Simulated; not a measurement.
# Simulated STM of 1T-PtS2, 3 layers, AA, part 2 of 3

Wanted: filled- and empty-state images of 1T-PtS2, 3 layers, AA.

Plane-wave DFT, r2SCAN-D4, built-in PAW (the session's first sound run).

So far. Step 2 (Relaxation): The lattice constant a goes from 3.570 to 3.543 Å.

**3. Band densities for the images**

This step: plane-wave DFT, r2SCAN-D4, built-in PAW; Tersoff-Hamann images.

In the Tersoff-Hamann model the current follows the density of the states between the Fermi level and the bias, at the tip's place. That density is a faint tail, so the mesh is dense, empty bands are added and converged tightly, and narrow windows give the spectrum.

The cell differs from the one that the last finished run ended in (c 55.042 → 29.929 Å).

File input.yaml:

```yaml
crystal:
  lattice:
    - [3.5425075218, 0.0, 0.0]
    - [-1.7712537609, 3.0679015069, 0.0]
    - [0.0, 0.0, 29.9293857337]
  atoms:
    - { symbol: S, position: [0.6666666667, 0.3333333333, 0.2840018193] }
    - { symbol: Pt, position: [0.0, 0.0, 0.3254754041] }
    - { symbol: S, position: [0.3333333333, 0.6666666667, 0.3663974285] }
    - { symbol: S, position: [0.6666666667, 0.3333333333, 0.4589002798] }
    - { symbol: Pt, position: [0.0, 0.0, 0.5] }
    - { symbol: S, position: [0.3333333333, 0.6666666667, 0.5410997202] }
    - { symbol: S, position: [0.6666666667, 0.3333333333, 0.6336025715] }
    - { symbol: Pt, position: [0.0, 0.0, 0.6745245959] }
    - { symbol: S, position: [0.3333333333, 0.6666666667, 0.7159981807] }
kpoints:
  mp_grid: { grid: [18, 18, 1] }
hamiltonian:
  xc: r2scan
  dispersion: d4
scf:
  occupations: { method: fermi_dirac, width: 0.05 }
  convergence: { dr2_threshold: 1.0e-09 }
  n_extra_bands: 16
efield:
  axis: 3
  dipole_correction: true
  ramp_position: 0.97
  ramp_width: 0.06
output:
  band_densities:
    - { e_range: [-0.8, 0] }
    - { e_range: [-2.0, 0] }
    - { e_range: [-3.0, 0] }
    - { e_range: [0, 0.8] }
    - { e_range: [0, 2.0] }
    - { e_range: [0, 3.0] }
    - { e_range: [-3.0, -2.8] }
    - { e_range: [-2.8, -2.6] }
    - { e_range: [-2.6, -2.4] }
    - { e_range: [-2.4, -2.2] }
    - { e_range: [-2.2, -2.0] }
    - { e_range: [-2.0, -1.8] }
    - { e_range: [-1.8, -1.6] }
    - { e_range: [-1.6, -1.4] }
    - { e_range: [-1.4, -1.2] }
    - { e_range: [-1.2, -1.0] }
    - { e_range: [-1.0, -0.8] }
    - { e_range: [-0.8, -0.6] }
    - { e_range: [-0.6, -0.4] }
    - { e_range: [-0.4, -0.2] }
    - { e_range: [-0.2, 0.0] }
    - { e_range: [0.0, 0.2] }
    - { e_range: [0.2, 0.4] }
    - { e_range: [0.4, 0.6] }
    - { e_range: [0.6, 0.8] }
    - { e_range: [0.8, 1.0] }
    - { e_range: [1.0, 1.2] }
    - { e_range: [1.2, 1.4] }
    - { e_range: [1.4, 1.6] }
    - { e_range: [1.6, 1.8] }
    - { e_range: [1.8, 2.0] }
    - { e_range: [2.0, 2.2] }
    - { e_range: [2.2, 2.4] }
    - { e_range: [2.4, 2.6] }
    - { e_range: [2.6, 2.8] }
    - { e_range: [2.8, 3.0] }
  band_residual_tolerance: 0.0001
  dos: { projected: true, e_range: [-5, 4] }
  write_potential: true
  write_density: true
  volumetric_format: npy
```

Command:

```
dft run input.yaml --threads 4 --pin off --max-ram 6144MiB --backend cpu --events-out ev --progress --plain --runs-dir out
```

Numbers of over 12 decimals in the logs are rounded to 6 here.

Output:

```text
[...]
Crystal: 9 atoms, lattice volume = 325.274 Å³
Basis set: ecut = 500 eV, 8341 PW (Γ), exchange–correlation on 108×108×900 points (64 copies of the dense FFT grid, shifted against one another)
Bands: 61, of which v1, the nominal top of the filled ones, is band 45 counted from 1 (44 counted from 0)
Symmetry: 6 space group operations
k-points: 37 of 324 (time reversal used)
[...]
SCF iter   1: F=—  HF=-43050.331991 eV  |F-HF|=—  |Δ(HF+E_count)|=         —  Δρ=6.30e-3  dr2=1.26e-1  dr2_τ=2.61e-1  ethr=1.77e-3  p=-0.000 e·Å  D=-7.32e-16 V/Å  ΔV_dip=0.00 eV  dr2_dipole=7.10e-8  V_vac-E_F(+/−)=5.49/5.49 eV  ⟨swp⟩=9.1  Hψ=11622  notcnv=0  defer=71
efield: sawtooth ramp at fractional position 0.9700 (set: `efield.ramp_position`, or a place that a band, a saddle search or an elastic batch's reference lends), width 0.0600; the density the first Hamiltonian is built on has a dipole p = -0.000 e·Å; the dipole correction subtracts the counter field D = -7.32e-16 V/Å, which shifts the + side's vacuum level by +0.00 eV against the − side's; the planar-averaged density in the ramp window peaks in size at 7.9e-6 e/Å³
[...]
SCF iter   2: F=—  HF=-43050.438110 eV  |F-HF|=—  |Δ(HF+E_count)|=   1.06e-1  Δρ=4.06e-3  dr2=3.40e-2  dr2_τ=1.06e-2  ethr=1.40e-4  p=-0.000 e·Å  D=-4.32e-5 V/Å  ΔV_dip=0.00 eV  dr2_dipole=2.39e-7  V_vac-E_F(+/−)=5.45/5.44 eV  ⟨swp⟩=2.4  Hψ=4142  notcnv=0  defer=294
[...]
SCF iter  16: F=-43050.439359 eV  HF=-43050.439359 eV  |F-HF|=1.09e-10  |Δ(HF+E_count)|=   1.55e-9  Δρ=6.00e-8  dr2=4.43e-11  dr2_τ=1.48e-12  ethr=1.00e-12  p=-0.000 e·Å  D=-1.62e-7 V/Å  ΔV_dip=0.00 eV  dr2_dipole=3.55e-12  V_vac-E_F(+/−)=5.41/5.41 eV  ⟨swp⟩=7.6  Hψ=7533  notcnv=0
SCF 1 converged in 16 iterations: F = -43050.439359 eV  dr2 = 4.43e-11
[...]
SCF converged after 16 iterations
[...]
Free energy (F): -43050.439359 eV
[...]
Internal energy: -43050.439357 eV  (E = F + TS)
E sigma→0 (E₀):  -43050.439358 eV
Entropy (-TS):   -0.000002 eV (-0.000 meV/atom)
Fermi energy:    2.936194 eV
Dipole field:    D = 0.000002 V/Å  (p = 0.000003 e·Å, saw-weighted, corrected)
Work function:   Φ+ = 5.4102 eV   Φ− = 5.4103 eV
Levels:          The Fermi level and band energies are counted from a zero that moves with the ramp; work functions are not
[...]
--- Band table (eV; the first three rows and the last of 37) ---
  k-point 0: bands = [... 41 lower, 1.4533, 1.4533, 1.6551, 2.1526, 4.9808, 4.9808, 5.1570, 5.1570, ... 12 higher]
  k-point 1: bands = [... 41 lower, 1.4756, 1.4871, 1.9338, 2.2349, 4.7774, 4.9157, 4.9492, 5.0946, ... 12 higher]
  k-point 2: bands = [... 41 lower, 1.5186, 1.5338, 2.2049, 2.3331, 4.3709, 4.4866, 4.6082, 4.7607, ... 12 higher]
  k-point 36: bands = [... 41 lower, 0.8659, 0.8659, 1.0266, 1.0266, 3.7178, 3.7178, 4.1216, 4.1216, ... 12 higher]
--- Band densities, each state counted as filled ---
  window                                       electrons  max residual (eV)  cut levels
  e_range: [-0.8, 0]                            0.598765             1.1e-6           0
  e_range: [-2, 0]                              7.925926             2.2e-6           0
  e_range: [-3, 0]                             15.592593             2.4e-6           0
  e_range: [0, 0.8]                             0.950617             5.3e-6           0
  e_range: [0, 2]                              11.185185             4.6e-5           0
  e_range: [0, 3]                              12.000000             4.6e-5           0
  e_range: [-3, -2.8]                           1.154321             1.6e-6           0
  e_range: [-2.8, -2.6]                         1.481481             2.0e-6           0
  e_range: [-2.6, -2.4]                         1.469136             2.0e-6           0
  e_range: [-2.4, -2.2]                         1.617284             2.0e-6           0
  e_range: [-2.2, -2]                           1.944444             2.4e-6           0
  e_range: [-2, -1.8]                           1.802469             1.8e-6           0
  e_range: [-1.8, -1.6]                         1.641975             1.9e-6           0
  e_range: [-1.6, -1.4]                         2.395062             2.2e-6           0
  e_range: [-1.4, -1.2]                         0.672840             1.8e-6           0
  e_range: [-1.2, -1]                           0.444444             1.5e-6           0
  e_range: [-1, -0.8]                           0.370370             1.4e-6           0
  e_range: [-0.8, -0.6]                         0.598765             1.1e-6           0
  e_range: [-0.6, -0.4]                         0.000000                  -           0
  e_range: [-0.4, -0.2]                         0.000000                  -           0
  e_range: [-0.2, 0]                            0.000000                  -           0
  e_range: [0, 0.2]                             0.000000                  -           0
  e_range: [0.2, 0.4]                           0.000000                  -           0
  e_range: [0.4, 0.6]                           0.037037             4.3e-6           0
  e_range: [0.6, 0.8]                           0.913580             5.3e-6           0
  e_range: [0.8, 1]                             1.037037             6.2e-6           0
  e_range: [1, 1.2]                             1.098765             6.6e-6           0
  e_range: [1.2, 1.4]                           1.777778             4.6e-5           0
  e_range: [1.4, 1.6]                           2.240741             3.6e-5           0
  e_range: [1.6, 1.8]                           2.191358             3.4e-5           0
  e_range: [1.8, 2]                             1.888889             2.3e-5           0
  e_range: [2, 2.2]                             0.697531             2.0e-5           0
  e_range: [2.2, 2.4]                           0.117284             1.4e-5           0
  e_range: [2.4, 2.6]                           0.000000                  -           0
  e_range: [2.6, 2.8]                           0.000000                  -           0
  e_range: [2.8, 3]                             0.000000                  -           0
```

The job ended after 81 s (4 threads of Arm Neoverse V1, shared host; peak memory 1.9 GiB).

The column dr2 measures how far the density is from self-consistency, as an energy; F and HF (Harris–Foulkes) agree once it is small.

Numbers from this step:

| Property | Result |
| --- | --- |
| dipole along the normal | 3.28e-6 e·Å |
| decay constant at -0.8 V | 1.291 Å⁻¹ |
| decay constant at -2 V | 1.408 Å⁻¹ |
| decay constant at -3 V | 1.446 Å⁻¹ |
| decay constant at +0.8 V | 1.269 Å⁻¹ |
| decay constant at +2 V | 1.241 Å⁻¹ |
| decay constant at +3 V | 1.242 Å⁻¹ |

Tip height over the top atom over a1 and a2. Constant current at the density 5.011e-05 e/Å^3, sample bias +3 V.

Values in Å, 12 rows by 16 columns, each cell a mean:
```
3.45 3.46 3.48 3.49 3.51 3.52 3.53 3.53 3.53 3.52 3.51 3.50 3.49 3.47 3.46 3.45
3.47 3.48 3.50 3.52 3.53 3.54 3.55 3.55 3.55 3.54 3.52 3.50 3.49 3.47 3.46 3.46
3.48 3.50 3.52 3.54 3.55 3.56 3.57 3.56 3.55 3.54 3.52 3.50 3.48 3.47 3.47 3.47
3.50 3.52 3.54 3.56 3.57 3.57 3.57 3.56 3.55 3.53 3.51 3.49 3.48 3.47 3.47 3.48
3.51 3.53 3.55 3.56 3.57 3.57 3.57 3.55 3.54 3.52 3.50 3.48 3.47 3.47 3.48 3.49
3.52 3.54 3.55 3.56 3.56 3.56 3.55 3.53 3.52 3.50 3.48 3.47 3.46 3.47 3.48 3.50
3.52 3.53 3.54 3.54 3.54 3.54 3.52 3.51 3.49 3.48 3.46 3.46 3.46 3.47 3.48 3.50
3.51 3.52 3.52 3.52 3.52 3.51 3.50 3.49 3.47 3.46 3.45 3.45 3.46 3.47 3.48 3.49
3.49 3.49 3.50 3.49 3.49 3.48 3.48 3.47 3.46 3.46 3.45 3.46 3.46 3.47 3.48 3.48
3.47 3.47 3.47 3.47 3.47 3.47 3.47 3.47 3.47 3.46 3.47 3.47 3.47 3.47 3.47 3.47
3.46 3.46 3.46 3.46 3.47 3.47 3.48 3.48 3.48 3.48 3.48 3.48 3.47 3.47 3.47 3.46
3.45 3.45 3.46 3.47 3.48 3.49 3.50 3.51 3.51 3.51 3.50 3.49 3.48 3.47 3.46 3.45
```
Columns: a1 from 0 to 0.963; rows upwards: a2 from 0 to 0.963.

Tip height over the top atom over a1 and a2. Constant current at the density 5.512e-07 e/Å^3, sample bias -0.8 V.

Ten even steps from '0' (3.43 Å) to '9' (3.57 Å):
```
000122345566676665543221000
001223456677777766543221000
012234566778887766543221000
122345677888888776543221101
223456778899988776543221111
234567789999998776543221112
345677899999998776543222222
456678999999998766543222223
456788999999988765443322334
567789999999987765443333344
567889999999887655433333345
667889999998876654433333445
677888999888776554333333455
667788888877665544333334455
667777777776655443333334455
566677776665554433333334455
556666666555444333333334445
455555555444433333333333444
444444444443333333333333344
333333333333333333333333333
222222222333333333333333322
222222222233333333333332222
111111122233334444333322211
000011122333444444433322111
000001122344455554443221100
000011223445555555443221100
000012234455666655443221000
```
Columns: a1 from 0 to 0.963; rows upwards: a2 from 0 to 0.963.

Tip height over the top atom over a1 and a2. Constant current at the density 2.665e-05 e/Å^3, sample bias -2 V.

Ten even steps from '_' (3.38 Å) to '@' (3.62 Å):
```
______..::::--==++++**************++++==--::::..______
____..::::--==++++****########****++++==--::::..______
__..::::--==++****######%%######****++==--::::..______
..::::--==++**####%%%%%%%%%%%%####**++==--::::....__..
::::--==++**####%%%%@@@@@@%%%%####**++==--::::........
::--==++**####%%%%@@@@@@@@%%%%####**++==--::::......::
--==++**####%%@@@@@@@@@@@@@@%%####**++==--::::....::::
==++++**##%%%%@@@@@@@@@@@@%%%%##**++++==--::::::::::--
==++**##%%%%@@@@@@@@@@@@@@%%%%##**++==----::::::::----
++****##%%@@@@@@@@@@@@@@@@%%##****++==--::::::::::--==
++**####%%@@@@@@@@@@@@@@%%####**++==----::::::::----==
++**##%%%%@@@@@@@@@@@@%%%%##**++++==--::::::::::--==++
++**####%%%%%%@@%%%%%%####**++++==----::::::::----==++
++**####%%%%%%%%%%%%####**++++==----::::::::::----==++
++****##############****++++==----::::::::::::----==++
++******########******++++==----::::::::::::::----==++
++++++**********++++++====----::::::....::::::----====
==++++++++++++++++====------::::::......::::::------==
==================------::::::::::....::::::::::------
--------------------::::::::::::::::::::::::::::::----
::::::::::::::::::::::::::::::::::::::::::::::::::::::
::::::::::::::::::::::::::::::::::::::::::::::::::::::
................::::::::::------------::::::::::......
________........::::::------------------::::::........
__________....::::------============------::::....____
________....::::----====++++++++++====----::::....____
________..::::--====++++++++++++++++====--::::..______
```
Columns: a1 from 0 to 0.963; rows upwards: a2 from 0 to 0.963.

Tip height over the top atom over a1 and a2. Constant current at the density 3.480e-05 e/Å^3, sample bias -3 V.

Ten even steps from '_' (3.35 Å) to '@' (3.65 Å):
```
______..::----==++++**************++++==----::..______
____..::--====++****############****++====--::..______
__..::--====++**######%%%%%%######**++====--::..______
..::--====++**####%%%%%%%%%%%%####**++====--::....__..
::--====++**##%%%%%%@@@@@@%%%%%%##**++====--::........
----==++**##%%%%@@@@@@@@@@@@%%%%##**++==----::......::
--==++**##%%%%@@@@@@@@@@@@@@%%%%##**++==----::::::::--
==++**####%%@@@@@@@@@@@@@@@@%%####**++==--::::::::::--
++++**##%%%%@@@@@@@@@@@@@@%%%%##**++++==--::::::::--==
++**####%%@@@@@@@@@@@@@@@@%%####**++==----::::::----==
++**##%%%%@@@@@@@@@@@@@@%%%%##**++++==--::::::::--==++
****##%%%%@@@@@@@@@@@@%%%%##****++==----::::::----==++
****##%%%%%%@@@@@@%%%%%%##****++==----::::::::----==++
****####%%%%%%%%%%%%####****++====--::::::::::--====++
****######%%%%%%######****++====--::::::::::::--====++
++****############****++++====--::::::::::::::--====++
++++**************++++++==----::::::::::::::::----==++
++++++++++++++++++++====----::::::::::::::::::----====
====================------::::::::::::::::::::------==
----========----------::::::::::::::::::::::::::------
----------------::::::::::::::::::::::::::::::::::::--
::::::::::::::::::::::::::::::::::::::::::::::::::::::
..............::::::::::----------------::::::::::....
________......::::::--------======--------::::::......
__________....::::----================----::::....____
________....::----====++++++++++++++====----::....____
________..::----==++++++********++++++==----::..______
```
Columns: a1 from 0 to 0.963; rows upwards: a2 from 0 to 0.963.

Density over a1 and a2. Constant height 3.5 Å over the top atom, sample bias -0.8 V.

Ten even steps from '_' (4.70 × 1e-7 e/Å³) to '@' (6.62 × 1e-7 e/Å³):
```
______....::----==++++**********++++==----::....______
____....::----==++******####******++==----::....______
__....::----==++****##########****++==----::....______
....::----==++**####%%%%%%%%####**++==----::....______
..::----==++**##%%%%%%%%%%%%%%##**++==----::..........
::----==++**##%%%%@@@@@@@@%%%%##**++==----::..........
::--==++**##%%%%@@@@@@@@@@%%%%##**++==--::::........::
--==++**##%%%%@@@@@@@@@@@@%%%%##**++==--::::::..::::::
==++****##%%@@@@@@@@@@@@@@%%##****++==--::::::::::::--
==++**##%%%%@@@@@@@@@@@@%%%%##**++====--::::::::::--==
++****##%%%%@@@@@@@@@@%%%%##****++==----::::::::----==
++**####%%%%@@@@@@@@%%%%####**++====----::::::----====
++**####%%%%%%%%%%%%%%####**++++==----::::::::----==++
++****####%%%%%%%%####****++++==------::::::------==++
++******##########******++++==------::::::::------==++
++++****************++++====------::::::::::------====
==++++++++++++++++++======------::::::::::::------====
======================--------::::::::::::::--------==
--------------------------::::::::::::::::::::--------
::------------::::::::::::::::::::::::::::::::::::::::
::::::::::::::::::::::::::::::::::::::::::::::::::::::
................::::::::::::----------::::::::::::....
..................::::::----------------::::::........
__________......::::::------------------::::::......__
__________......::::----============----::::......____
__________....::::--======++++++======--::::....______
________....::::--====++++++++++++====--::::....______
```
Columns: a1 from 0 to 0.963; rows upwards: a2 from 0 to 0.963.

The local density of states 4 A over the top atom by energy, zero at the Fermi level of the run, which the smearing sets inside the gap; values in e/(Å³ eV):

```csv
energy (eV),mean over the cell,over S (atom 9),over Pt (atom 8)
-2.90,4.9e-7,1.1e-6,1.8e-7
-2.70,9.6e-7,2.1e-6,3.0e-7
-2.30,3.1e-6,4.7e-6,2.1e-6
-2.10,2.5e-6,4.4e-6,1.4e-6
-1.70,3.5e-6,5.6e-6,2.2e-6
-1.50,1.7e-5,2.0e-5,1.4e-5
-1.30,5.7e-6,7.0e-6,4.8e-6
-0.90,1.1e-6,1.3e-6,8.6e-7
-0.70,7.6e-7,8.5e-7,6.8e-7
-0.50,0,0,0
-0.10,0,0,0
0.10,0,0,0
0.50,5.3e-7,5.4e-7,5.3e-7
0.70,5.5e-6,5.4e-6,4.9e-6
0.90,1.1e-5,1.1e-5,1.0e-5
1.30,1.6e-5,1.8e-5,1.5e-5
1.50,1.0e-5,1.2e-5,9.5e-6
1.70,8.1e-6,1.2e-5,7.9e-6
2.10,1.7e-6,2.8e-6,1.5e-6
2.30,5.7e-9,4.4e-17,4.6e-17
2.70,0,0,0
2.90,0,0,0
```

(Part 2 of 3 ends here.)

[Logs are printed without paths, hosts, clocks, repeated set-up lines and the standing remarks that a program may print on its own settings, such as how far it seeks lower states.]

[Hosts, paths, dates, database ids (printed as entryN), source tags and the programs' standing remarks are cut or masked in the printed files.]
